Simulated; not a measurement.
# CaSbCN (built on the sites of a database entry of CaCN2): phonon inputs changed

Wanted: the effect of changed and faulty phonon settings on CaSbCN (built on the sites of a database entry of CaCN2).

Calculated with an electronic-structure code; DFT PBEsol, scalar-relativistic, plane waves, PAW.

Report form: the programs' logs are mostly left out.

The structure was built from a prototype and need not be the compound's stable phase.

**1. The structure**

It takes space group R3m (No. 160, trigonal). Conventional cell: a = 4.226 Å, b = 4.226 Å, c = 17.505 Å, α = 90.00°, β = 90.00°, γ = 120.00°. Ca has 3 N at 2.55 Å and 3 Sb at 3.10 Å and 3 C at 3.13 Å nearest. Nearest to C lie 1 N at 1.23 Å and 1 Sb at 1.97 Å and 3 Ca at 3.13 Å. Nearest to N lie 1 C at 1.23 Å and 3 Ca at 2.55 Å. Nearest to Sb lie 1 C at 1.97 Å. Farther neighbours and most contacts between anions are not listed.

**2. Modes at Γ**

The cell comes from relaxations at this level that are not shown. The zone centre comes first: it holds the modes that light can see, as far as symmetry allows. The response to a homogeneous field gives the Born charges and the dielectric tensor.

input.yaml reads:

```yaml
crystal:
  lattice:
    - [2.1127676992, 1.2198069999, 5.8351142868]
    - [-2.1127676992, 1.2198069999, 5.8351142868]
    - [0.0, -2.4396139998, 5.8351142868]
  atoms:
    - { symbol: Ca, position: [-0.0306654398, -0.0306654398, -0.0306654398] }
    - { symbol: C, position: [0.5242775685, 0.5242775685, 0.5242775685] }
    - { symbol: "N", position: [0.5943920922, 0.5943920922, 0.5943920922] }
    - { symbol: Sb, position: [0.4119957792, 0.4119957792, 0.4119957792] }
kpoints:
  mp_grid: { grid: [9, 9, 9] }
hamiltonian:
  xc: pbesol
scf:
  occupations: { method: fixed }
output:
  eigenvalues: true
phonons:
  method: dfpt
  dielectric: true
  rigid_motions: translations
```

Launch:

```console
dft run input.yaml --threads 8 --pin off --max-ram 14336MiB --backend cpu --events-out ev --progress --plain --runs-dir out
```

It took 82 s on 8 threads of Intel Xeon Platinum 8488C (Sapphire Rapids), shared host; peak memory 2.1 GiB.

This step gave:

```yaml
gap_on_the_k_mesh: 0.3226 eV
volume_per_atom: 22.56 Å³
sum_rule_residual_before_enforcement: 3.17e-4 eV/Å²
miss_of_the_charge_sum_rule: 0.001874 e
estimated_error_of_the_dielectric_tensor: 0.03848
estimated_error_of_the_born_charges: 0.02430 e
point_group: 3m
highest_optical_mode_at_the_zone_centre_no_lo_to_term: 1742 cm⁻¹
lowest_optical_zone_centre_mode: 66.68 cm⁻¹
mean_high_frequency_dielectric_constant: 8.380
largest_born_charge_third_of_the_trace: 2.956 e
mean_static_dielectric_constant: 16.86
top_of_the_zone_centre_spectrum_with_the_field: 1817 cm⁻¹
```

Without the LO-TO term. Patterns of degenerate modes are one choice out of their space. The modes at Γ (shares of kinetic energy by element, %):

```
mode  frequency (cm⁻¹)  symmetry  Ca %  C %  N %  Sb %
   1               0.0  acoustic    21    6    7    65
   2               0.0  acoustic    21    6    7    65
   3               0.0  acoustic    21    6    7    65
   4              66.7         E    23   13   31    33
   5              66.7         E    23   13   31    33
   6             141.9        A1    79    1    2    19
   7             192.5         E    54   25   20     1
   8             192.5         E    54   25   20     1
   9             348.1         E     1   56   42     1
  10             348.1         E     1   56   42     1
  11             529.0        A1     0   32   51    17
  12            1741.6        A1     0   60   40     0
```

Displacements in mode 4 (66.7 cm⁻¹), the largest set to 1:
```
Ca1 -0.52  0.00  0.00
C2  -0.70  0.01  0.00
N3  -1.00  0.01  0.00
Sb4  0.35  0.00  0.00
```

Displacements in mode 9 (348.1 cm⁻¹), the largest set to 1:
```
Ca1  0.07  0.00  0.00
C2   1.00  0.00  0.00
N3  -0.80  0.00  0.00
Sb4 -0.03  0.00  0.00
```

Before it was imposed, the acoustic sum rule was missed by 3.2e-4 eV/Å² and the charge sum rule by 0.0019 e. Small misses are needed for a sound result but don't prove that mesh and cutoff are converged. The lowest optical mode is real, 66.7 cm⁻¹.

**3. Phonons on a q mesh**

Stability and thermal properties need the whole zone. Linear response on a 3×3×3 q mesh gives force constants as far as a supercell of that size would, and the tensors from the zone-centre run are typed in so that the long-range dipole term is interpolated apart.

input.yaml, the sections that differ from step 2:

```yaml
phonons:
  method: dfpt
  qmesh: [3, 3, 3]
  temperatures: { t_max: 1000, t_step: 50 }
  qpath:
    path:
      - [[0.0, 0.0, 0.0], [-0.5, -0.5, -0.5], [-0.5, -0.19580014, -0.80419986]]
      - [[-0.19580014, 0.19580014, -0.5], [0.0, 0.0, -0.5], [0.0, 0.0, 0.0], [0.0, 0.34790007, -0.34790007]]
      - [[-0.34790007, 0.0, -0.65209993], [-0.5, 0.0, -0.5], [0.0, 0.0, 0.0]]
    npoints: 10
  non_analytic_term:
    high_frequency_dielectric_tensor: [[6.2948, 0.0, 0.0], [0.0, 6.2948, 0.0], [0.0, 0.0, 12.5492]]
    born_effective_charges:
      - { species: Ca, tensor: [[2.4537, 0.0, 0.0], [0.0, 2.4537, 0.0], [0.0, 0.0, 3.9615]] }
      - { species: C, tensor: [[-0.9247, 0.0, 0.0], [0.0, -0.9247, 0.0], [0.0, 0.0, 6.1378]] }
      - { species: "N", tensor: [[-0.8136, 0.0, 0.0], [0.0, -0.8136, 0.0], [0.0, 0.0, -6.6363]] }
      - { species: Sb, tensor: [[-0.7155, 0.0, 0.0], [0.0, -0.7155, 0.0], [0.0, 0.0, -3.463]] }
    source: "zone-centre run at this cell"
# crystal, kpoints, hamiltonian, scf, output: as in step 2
```

Run time: 11 min. Hardware: 8 threads; peak memory 3.5 GiB; 82 min of CPU time.

Numbers from this step:

```
sum-rule residual before enforcement                    : 9.58e-5 eV/Å²
lowest frequency on the path                            : -39.99 cm⁻¹
highest frequency on the path or at a solved wavevector : 1817 cm⁻¹
lowest mode on the q mesh (acoustic modes at Γ apart)   : -36.54 cm⁻¹
```

Frequencies (cm⁻¹) solved at each irreducible wavevector; negative means imaginary. Frequencies by wavevector, by row:

```
q in reciprocal lattice units  star  mode 1  mode 2  mode 3  mode 4  mode 10  mode 11  mode 12
                        0 0 0     1       0       0       0    66.7    348.1      529     1742
                   0 0 0.3333     6   -22.1    13.7    59.9   105.7    351.6    527.9     1716
              0 0.3333 0.3333     6    27.6    32.1    58.3   114.6    368.1    528.2     1722
             0 0.3333 -0.3333     6      38    47.9    68.6   130.4    365.4    526.2     1697
         0.3333 0.3333 0.3333     2   -36.5   -36.5    88.1    97.9    330.7    534.4     1816
        0.3333 0.3333 -0.3333     6   -11.7    47.6    76.3   121.7    354.7    529.6     1738
```

Symmetry leaves 6 wavevectors to solve. The lowest mode among them, the acoustic zeros apart, lies at q = (0.333, 0.333, 0.333) and is imaginary, 36.5i cm⁻¹, so the energy falls along it. Between them the interpolated path dips to 40i cm⁻¹.

**4. Test: finite displacements in the unit cell alone**

The change under test: finite displacements in the unit cell alone. Against the base run the input also has no typed dielectric and Born tensors and a cap on SCF iterations.

input.yaml, the sections that differ from step 3:

```yaml
scf:
  occupations: { method: fixed }
  max_iter: 70
phonons:
  method: fd
# crystal, kpoints, hamiltonian, output: as in step 3
```

Run time: 0.02 s. Hardware: 8 threads; peak memory 0.042 GiB.

The program refused the input before any cycle.

The program's message: “Error: invalid value for `phonons.supercell`: required by the finite-displacement method on a deck with neither qmesh nor qpoints — the diagonal repeat sets the real-space truncation of the force cons …”

The fault put into the input: finite displacements without a supercell.

**5. What came out**

| Item | Value |
| --- | --- |
| highest optical mode at the zone centre (no LO-TO term), base | 1742 cm⁻¹ |
| lowest optical zone-centre mode, base | 66.7 cm⁻¹ |

With finite displacements in the unit cell alone the run was refused at the start: finite displacements without a supercell. The base run itself has imaginary modes: it ran to its end, but the structure is not a minimum. The program warns that the interpolation holds no quadrupole term, so branches close to Γ can be off in this crystal. Spin-orbit coupling is left out, which can matter for the heavy elements here. The starting cell was built on a prototype and not taken from a measurement, so the phase need not exist. These are harmonic frequencies at zero temperature: anharmonic shifts, linewidths and thermal expansion are left out.

[Logs are printed without paths, hosts, clocks, repeated set-up lines and the standing remarks that a program may print on its own settings, such as how far it seeks lower states.]

[Hosts, paths, dates, database ids (printed as entryN), source tags and the programs' standing remarks are cut or masked in the printed files.]
